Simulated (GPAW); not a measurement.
# Screening of a field by Zr2COS MXene monolayer

Aim: the dipole that a field along the normal induces in Zr2COS MXene monolayer.

Program: GPAW 26.7.0. Level of theory: GPAW, PAW setups; layer in a repeated cell with vacuum, relaxation of atoms and in-plane cell, in the first sound run; inputs show where later runs differ. Results are calculated unless marked as measured.

### Step 1. Starting point

The cell holds 5 atoms: 1 S, 2 Zr, 1 C and 1 O. Cell: a = 3.289 Å, b = 3.289 Å, c = 21.587 Å, α = 90.0°, β = 90.0°, γ = 120.0°. Vacuum lies along c.

### Step 2. Relaxation

The atoms are relaxed first, since the surface dipole, and with it the work function, follows the positions of the outer layers.

Input file run.py:

```python
import json
import numpy as np
from ase import Atoms
from ase.filters import FrechetCellFilter
from ase.optimize import BFGS
from gpaw import GPAW, PW

slab = Atoms(
    ['S', 'Zr', 'C', 'Zr', 'O'],
    positions=[
        [-0.00000, 1.89891, 8.00000],
        [1.64450, 0.94945, 9.81240],
        [0.00000, 0.00000, 11.11015],
        [-0.00000, 1.89891, 12.40790],
        [1.64450, 0.94945, 13.58662]],
    cell=[[3.289, 0.0, 0.0], [-1.6445, 2.84836, 0.0], [0.0, 0.0, 21.5866]],
    pbc=[True, True, True])

slab.calc = GPAW(mode=PW(600), xc='PBE', kpts={'size': (12, 12, 1), 'gamma': True},
                 occupations={'name': 'fermi-dirac', 'width': 0.05}, nbands='160%',
                 convergence={'density': 1e-05}, maxiter=200,
                 symmetry={'tolerance': 1e-3}, txt='slab.txt')
result = {}
# The in-plane cell is free; stress needs a cell that repeats along all three vectors
path = []
opt = BFGS(FrechetCellFilter(slab, mask=[1, 1, 0, 0, 0, 1]), maxstep=0.2)
opt.attach(lambda: path.append((slab.get_potential_energy(), slab.positions.tolist(), slab.get_forces().tolist())))
result['relaxed'] = bool(opt.run(fmax=0.02, steps=45))
result['path'] = path
result['cell'] = slab.cell.tolist()
print('in-plane lattice', slab.cell.cellpar().round(4)[[0, 1, 5]])
energy = slab.get_potential_energy()
fermi = slab.calc.get_fermi_level()
v = slab.calc.get_electrostatic_potential().mean((0, 1)) - fermi
n = slab.calc.get_pseudo_density().mean((0, 1))
L = slab.cell[2, 2]
z = np.arange(len(v)) * L / len(v)
low, high = slab.positions[:, 2].min(), slab.positions[:, 2].max()
below, above = np.interp([low - 5.8, high + 5.8], z, v)
slopes = [np.interp(x, z, np.gradient(v, z)) for x in (low - 5.8, high + 5.8)]
eps = np.array([[slab.calc.get_eigenvalues(k, s) for k in range(len(slab.calc.get_ibz_k_points()))]
                for s in range(slab.calc.get_number_of_spins())]) - fermi
top, bottom = eps[eps < 0].max(), eps[eps > 0].min()
dipole = slab.get_dipole_moment()[2]
print(f'energy {energy:.4f} eV, Fermi level {fermi:.4f} eV, dipole {dipole:.5f} e A')
print(f'potential 5.8 A off the faces, from the Fermi level: lower {below:.4f} eV, upper {above:.4f} eV')
print(f'slope of the potential there: lower {slopes[0]:.5f}, upper {slopes[1]:.5f} eV/A')
print(f'nearest levels on the mesh: {top:.4f} and {bottom:.4f} eV')
print('magnetic moment', round(slab.get_magnetic_moment(), 3))
result.update(energy=energy, fermi=fermi, dipole=dipole, below=below, above=above, slopes=slopes, edges=[top, bottom],
              z=z.tolist(), v=v.tolist(), n=n.tolist(), positions=slab.positions.tolist(),
              forces=slab.get_forces(apply_constraint=False).tolist(), moments=slab.get_magnetic_moments().tolist())
json.dump(result, open('result.json', 'w'))
```

On the command line:

```
$ OMP_NUM_THREADS=1 OPENBLAS_NUM_THREADS=1 python run.py
```

The log of the run:

```text
Step          Energy          fmax
BFGS:    0      -41.032583        4.694116
BFGS:    1      -41.443436        2.350132
BFGS:    2      -41.637442        0.489200
BFGS:    3      -41.653345        0.452156
BFGS:    4      -41.733108        0.503923
BFGS:    5      -41.746961        0.462732
BFGS:    6      -41.762563        0.206703
BFGS:    7      -41.764653        0.069957
BFGS:    8      -41.764429        0.068677
BFGS:    9      -41.764108        0.048009
BFGS:   10      -41.763921        0.031483
BFGS:   11      -41.763935        0.017990
in-plane lattice [  3.3672   3.3672 120.    ]
energy -41.7614 eV, Fermi level -0.4870 eV, dipole 0.11933 e A
potential 5.8 A off the faces, from the Fermi level: lower 5.6442 eV, upper 5.1591 eV
slope of the potential there: lower 0.10189, upper 0.10205 eV/A
nearest levels on the mesh: -0.1221 and 0.0258 eV
magnetic moment 0.0
```

Wall time 10 min (1 thread of INTEL XEON PLATINUM 8581C at 2.10GHz (Emerald Rapids), shared host); peak memory 0.58 GiB.

This step gave:

| Item | Value |
| --- | --- |
| dipole along the normal | 0.1193 e·Å |
| levels nearest the Fermi level on the mesh | -0.1221, 0.02580 eV from the Fermi level |

The electrostatic potential energy of an electron (without an applied field's), less the Fermi level, planar mean oscillates, so the rows of the table below give means over windows of 0.5 Å about each position, cut where the curve ends. Its maxima inside the range that stand out by 2 % of the span (Å: eV): 5.87: 5.97, 8.81: -4.76, 10.62: -5.35, 11.57: -4.66. Its minima: 8.20: -15.6, 9.76: -20.2, 11.05: -9.10, 12.52: -20.9.

Table of electrostatic potential energy of an electron (without an applied field's), less the Fermi level, planar mean by z; means over each step:

z (Å), electrostatic potential energy of an electron (without an applied field's), less the Fermi level, planar mean (eV) and a bar from the least value:
```
      0.0        5.4 #############################
      0.5        5.5 #############################
      1.0        5.5 #############################
      1.5        5.6 ##############################
      2.0        5.6 ##############################
      2.5        5.7 ##############################
      3.0        5.7 ##############################
      3.5        5.8 ##############################
      4.0        5.8 ##############################
      4.5        5.9 ##############################
      5.0        5.9 ##############################
      5.5        6.0 ##############################
      6.0        6.0 ##############################
      6.5        5.8 ##############################
      7.0        4.8 #############################
      7.5        0.1 #######################
      8.0      -11.9 #########
      8.5       -9.6 ############
      9.0       -6.3 ################
      9.5      -16.0 ####
     10.0      -16.6 ####
     10.5       -7.0 ###############
     11.0       -7.9 ##############
     11.5       -5.6 ################
     12.0      -11.0 ##########
     12.5      -19.8 
     13.0      -14.8 ######
     13.5       -9.1 ############
     14.0        1.2 ########################
     14.5        4.1 ############################
     15.0        4.6 ############################
     15.5        4.8 #############################
     16.0        4.8 #############################
     16.5        4.9 #############################
     17.0        4.9 #############################
     17.5        5.0 #############################
     18.0        5.0 #############################
     18.5        5.1 #############################
     19.0        5.1 #############################
     19.5        5.2 #############################
     20.0        5.2 #############################
     20.5        5.3 #############################
     21.0        5.3 #############################
     21.5        5.4 #############################
```

The pseudo valence density, planar mean by z:

| z (Å) | pseudo valence density, planar mean (e/Å³) |
| --- | --- |
| 5 | 1.1e-4 |
| 6 | 0.00265 |
| 7 | 0.0668 |
| 8 | 0.373 |
| 9 | 0.414 |
| 10 | 0.896 |
| 11 | 0.453 |
| 12 | 0.543 |
| 13 | 0.856 |
| 14 | 0.208 |
| 15 | 0.00609 |
| 16 | 2.3e-4 |
| 17 | 9.2e-6 |

The relaxation lowered the energy of the cell by 0.734 eV (energies extrapolated to zero smearing; the optimiser's log prints free energies). The largest force left on a free atom is 0.018 eV/Å.

### Step 3. The slab's potential

With the geometry fixed, the planar mean of the potential gives the vacuum level on each side.

This step: GPAW, PAW setups; slab in vacuum (GPAW 26.7.0).

The cell differs from the one that the last finished run ended in (c 21.587 → 21.229 Å).

run.py: that of step 2 with these lines changed.

```diff
@@ -3,4 +3,2 @@
 from ase import Atoms
-from ase.filters import FrechetCellFilter
-from ase.optimize import BFGS
 from gpaw import GPAW, PW
@@ -10,23 +8,16 @@
     positions=[
-        [-0.00000, 1.89891, 8.00000],
-        [1.64450, 0.94945, 9.81240],
-        [0.00000, 0.00000, 11.11015],
-        [-0.00000, 1.89891, 12.40790],
-        [1.64450, 0.94945, 13.58662]],
-    cell=[[3.289, 0.0, 0.0], [-1.6445, 2.84836, 0.0], [0.0, 0.0, 21.5866]],
-    pbc=[True, True, True])
+        [0.00000, 1.94408, 8.00000],
+        [1.68362, 0.97204, 9.60718],
+        [-0.00000, 0.00000, 10.94108],
+        [0.00000, 1.94408, 12.34862],
+        [1.68362, 0.97204, 13.22921]],
+    cell=[[3.36724, -0.0, 0.0], [-1.68362, 2.91612, 0.0], [0.0, 0.0, 21.2292]],
+    pbc=[True, True, False])
 
-slab.calc = GPAW(mode=PW(600), xc='PBE', kpts={'size': (12, 12, 1), 'gamma': True},
+slab.calc = GPAW(mode=PW(500), xc='PBE', kpts={'size': (12, 12, 1), 'gamma': True},
                  occupations={'name': 'fermi-dirac', 'width': 0.05}, nbands='160%',
                  convergence={'density': 1e-05}, maxiter=200,
+                 poissonsolver={'dipolelayer': 'xy'},
                  symmetry={'tolerance': 1e-3}, txt='slab.txt')
 result = {}
-# The in-plane cell is free; stress needs a cell that repeats along all three vectors
-path = []
-opt = BFGS(FrechetCellFilter(slab, mask=[1, 1, 0, 0, 0, 1]), maxstep=0.2)
-opt.attach(lambda: path.append((slab.get_potential_energy(), slab.positions.tolist(), slab.get_forces().tolist())))
-result['relaxed'] = bool(opt.run(fmax=0.02, steps=45))
-result['path'] = path
-result['cell'] = slab.cell.tolist()
-print('in-plane lattice', slab.cell.cellpar().round(4)[[0, 1, 5]])
 energy = slab.get_potential_energy()
```

The log of the run:

```text
energy -41.3822 eV, Fermi level -0.3897 eV, dipole 0.08239 e A
potential 5.8 A off the faces, from the Fermi level: lower 6.1465 eV, upper 4.6162 eV
slope of the potential there: lower -0.00101, upper -0.00055 eV/A
nearest levels on the mesh: -0.1172 and 0.0242 eV
magnetic moment 0.0
```

Run time: 54 s. Hardware: 1 thread; peak memory 0.27 GiB.

Numbers from this step:

| Item | Value |
| --- | --- |
| dipole along the normal | 0.08239 e·Å |
| levels nearest the Fermi level on the mesh | -0.1172, 0.02419 eV from the Fermi level |
| upper work function | 4.616 eV |
| lower work function | 6.147 eV |

The electrostatic potential energy of an electron (without an applied field's), less the Fermi level, planar mean oscillates, so the rows of the table below give means over windows of 0.5 Å about each position, cut where the curve ends. Its maxima inside the range that stand out by 2 % of the span (Å: eV): 0.47: 6.15, 8.72: -4.72, 10.52: -5.35, 11.37: -4.73. Its minima: 8.06: -15.5, 9.57: -20.1, 10.90: -9.12, 12.32: -20.9.

The electrostatic potential energy of an electron (without an applied field's), less the Fermi level, planar mean by z; means over each step:

z (Å), electrostatic potential energy of an electron (without an applied field's), less the Fermi level, planar mean (eV) and a bar from the least value:
```
      0.0        5.7 #############################
      0.5        6.1 ##############################
      1.0        6.1 ##############################
      1.5        6.1 ##############################
      2.0        6.1 ##############################
      2.5        6.1 ##############################
      3.0        6.1 ##############################
      3.5        6.1 ##############################
      4.0        6.1 ##############################
      4.5        6.1 ##############################
      5.0        6.1 ##############################
      5.5        6.1 ##############################
      6.0        6.1 ##############################
      6.5        5.7 #############################
      7.0        4.0 ###########################
      7.5       -3.1 ###################
      8.0      -13.8 ######
      8.5       -6.8 ###############
      9.0       -8.6 #############
      9.5      -18.4 #
     10.0      -13.2 #######
     10.5       -6.2 ###############
     11.0       -8.0 #############
     11.5       -5.7 ################
     12.0      -14.7 #####
     12.5      -19.1 
     13.0      -13.5 #######
     13.5       -5.4 ################
     14.0        2.7 ##########################
     14.5        4.3 ############################
     15.0        4.5 ############################
     15.5        4.6 ############################
     16.0        4.6 ############################
     16.5        4.6 ############################
     17.0        4.6 ############################
     17.5        4.6 ############################
     18.0        4.6 ############################
     18.5        4.6 ############################
     19.0        4.6 ############################
     19.5        4.6 ############################
     20.0        4.6 ############################
     20.5        4.6 ############################
     21.0        4.8 ############################
```

Table of pseudo valence density, planar mean by z:

z (Å), pseudo valence density, planar mean (e/Å³) and a bar:
```
        4       0.00 
        5       0.00 
        6       0.00 
        7       0.10 ####
        8       0.37 #############
        9       0.48 #################
       10       0.68 ########################
       11       0.45 ################
       12       0.73 #########################
       13       0.86 ##############################
       14       0.12 ####
       15       0.00 
       16       0.00 
       17       0.00
```

Force by atom:

| atom | x (eV/Å) | y (eV/Å) | z (eV/Å) | size |
| --- | --- | --- | --- | --- |
| S1 | 0.0000 | 0.0000 | 0.0108 | 0.0108 |
| Zr2 | 0.0000 | 0.0000 | -0.0241 | 0.0241 |
| C3 | 0.0000 | 0.0000 | 0.0426 | 0.0426 |
| Zr4 | 0.0000 | 0.0000 | -0.0553 | 0.0553 |
| O5 | 0.0000 | 0.0000 | 0.0617 | 0.0617 |

The potential is flat to 0.001 eV/Å where it is read, so the vacuum is wide enough.

### Step 4. In a field

A uniform field along the normal polarises the slab; the atoms stay fixed, so this is the electronic response alone.

run.py: that of step 3 with these lines changed.

```diff
@@ -4,2 +4,3 @@
 from gpaw import GPAW, PW
+from gpaw.external import ConstantElectricField
 
@@ -20,2 +21,3 @@
                  poissonsolver={'dipolelayer': 'xy'},
+                 external=ConstantElectricField(-0.2, [0, 0, 1]),
                  symmetry={'tolerance': 1e-3}, txt='slab.txt')
```

The log of the run:

```text
energy -41.3727 eV, Fermi level -0.3641 eV, dipole 0.01088 e A
potential 5.8 A off the faces, from the Fermi level: lower 5.4428 eV, upper 5.2449 eV
slope of the potential there: lower -0.00102, upper -0.00055 eV/A
nearest levels on the mesh: -0.1088 and 0.0215 eV
magnetic moment 0.0
```

It took 2.6 min on 1 thread; peak memory 0.59 GiB.

Numbers from this step:

```yaml
dipole_along_the_normal: 0.01088 e·Å
levels_nearest_the_fermi_level_on_the_mesh: -0.1088, 0.02147 eV from the Fermi level
potential_below_the_slab_the_applied_field_s_own_ramp_left_out: 5.443 eV from the Fermi level
potential_above_the_slab_the_applied_field_s_own_ramp_left_out: 5.245 eV from the Fermi level
```

The electrostatic potential energy of an electron (without an applied field's), less the Fermi level, planar mean oscillates, so the rows of the table below give means over windows of 1 Å about each position, cut where the curve ends. Its maxima inside the range that stand out by 2 % of the span (Å: eV): 8.7: -5.08, 10.5: -5.36, 11.4: -4.58. Its minima: 8.1: -16.0, 9.6: -20.3, 10.9: -9.07, 12.3: -20.5.

Table of electrostatic potential energy of an electron (without an applied field's), less the Fermi level, planar mean by z; means over each step:

| z (Å) | electrostatic potential energy of an electron (without an applied field's), less the Fermi level, planar mean (eV) |
| --- | --- |
| 0 | 5.41 |
| 1 | 5.44 |
| 2 | 5.44 |
| 3 | 5.44 |
| 4 | 5.44 |
| 5 | 5.44 |
| 6 | 5.33 |
| 7 | 2.75 |
| 8 | -11.1 |
| 9 | -10.2 |
| 10 | -13.2 |
| 11 | -6.72 |
| 12 | -13.8 |
| 13 | -12.9 |
| 14 | 2.42 |
| 15 | 5.15 |
| 16 | 5.24 |
| 17 | 5.25 |
| 18 | 5.25 |
| 19 | 5.24 |
| 20 | 5.24 |
| 21 | 5.26 |

Force by atom:

| atom | x (eV/Å) | y (eV/Å) | z (eV/Å) | size |
| --- | --- | --- | --- | --- |
| S1 | 0.000 | 0.000 | 0.032 | 0.032 |
| Zr2 | 0.000 | 0.000 | -0.076 | 0.076 |
| C3 | 0.000 | 0.000 | 0.096 | 0.096 |
| Zr4 | 0.000 | 0.000 | -0.164 | 0.164 |
| O5 | 0.000 | 0.000 | 0.145 | 0.145 |

The dipole is now 0.0109 e Å, against 0.082 in the run without a field.

### Step 5. In a field

run.py: that of step 4 with these lines changed.

```diff
@@ -21,3 +21,3 @@
                  poissonsolver={'dipolelayer': 'xy'},
-                 external=ConstantElectricField(-0.2, [0, 0, 1]),
+                 external=ConstantElectricField(-0.1, [0, 0, 1]),
                  symmetry={'tolerance': 1e-3}, txt='slab.txt')
```

The log of the run:

```text
energy -41.3756 eV, Fermi level -0.3766 eV, dipole 0.04703 e A
potential 5.8 A off the faces, from the Fermi level: lower 5.7942 eV, upper 4.9301 eV
slope of the potential there: lower -0.00102, upper -0.00055 eV/A
nearest levels on the mesh: -0.1130 and 0.0229 eV
magnetic moment 0.0
```

Elapsed: 2.6 min, on 1 thread; peak memory 0.59 GiB.

Numbers from this step:

| Property | Result |
| --- | --- |
| dipole along the normal | 0.04703 e·Å |
| levels nearest the Fermi level on the mesh | -0.1130, 0.02285 eV from the Fermi level |
| potential below the slab, the applied field's own ramp left out | 5.794 eV from the Fermi level |
| potential above the slab, the applied field's own ramp left out | 4.930 eV from the Fermi level |

The electrostatic potential energy of an electron (without an applied field's), less the Fermi level, planar mean oscillates, so the rows of the table below give means over windows of 0.5 Å about each position, cut where the curve ends. Its maxima inside the range that stand out by 2 % of the span (Å: eV): 8.72: -4.90, 10.52: -5.35, 11.37: -4.66. Its minima: 8.06: -15.8, 9.57: -20.2, 10.90: -9.09, 12.32: -20.7.

Table of electrostatic potential energy of an electron (without an applied field's), less the Fermi level, planar mean by z; means over each step:

| z (Å) | electrostatic potential energy of an electron (without an applied field's), less the Fermi level, planar mean (eV) |
| --- | --- |
| 0.0 | 5.52 |
| 0.5 | 5.77 |
| 1.0 | 5.80 |
| 1.5 | 5.79 |
| 2.0 | 5.79 |
| 2.5 | 5.79 |
| 3.0 | 5.79 |
| 3.5 | 5.79 |
| 4.0 | 5.79 |
| 4.5 | 5.79 |
| 5.0 | 5.79 |
| 5.5 | 5.78 |
| 6.0 | 5.71 |
| 6.5 | 5.38 |
| 7.0 | 3.71 |
| 7.5 | -3.42 |
| 8.0 | -14.0 |
| 8.5 | -7.05 |
| 9.0 | -8.74 |
| 9.5 | -18.5 |
| 10.0 | -13.3 |
| 10.5 | -6.17 |
| 11.0 | -7.92 |
| 11.5 | -5.62 |
| 12.0 | -14.6 |
| 12.5 | -19.0 |
| 13.0 | -13.3 |
| 13.5 | -5.11 |
| 14.0 | 2.95 |
| 14.5 | 4.56 |
| 15.0 | 4.86 |
| 15.5 | 4.92 |
| 16.0 | 4.93 |
| 16.5 | 4.93 |
| 17.0 | 4.93 |
| 17.5 | 4.93 |
| 18.0 | 4.93 |
| 18.5 | 4.93 |
| 19.0 | 4.93 |
| 19.5 | 4.93 |
| 20.0 | 4.93 |
| 20.5 | 4.93 |
| 21.0 | 5.05 |

Force by atom:

| atom | x (eV/Å) | y (eV/Å) | z (eV/Å) | size |
| --- | --- | --- | --- | --- |
| S1 | 0.000 | 0.000 | 0.022 | 0.022 |
| Zr2 | 0.000 | 0.000 | -0.050 | 0.050 |
| C3 | 0.000 | 0.000 | 0.070 | 0.070 |
| Zr4 | 0.000 | 0.000 | -0.110 | 0.110 |
| O5 | 0.000 | 0.000 | 0.103 | 0.103 |

The dipole is now 0.0470 e Å, against 0.082 in the run without a field.

(Part 1 of 2 ends here.)

[Logs are printed without paths, hosts, clocks, repeated set-up lines and the standing remarks that a program may print on its own settings, such as how far it seeks lower states.]

[Hosts, paths, dates, database ids (printed as entryN), source tags and the programs' standing remarks are cut or masked in the printed files.]
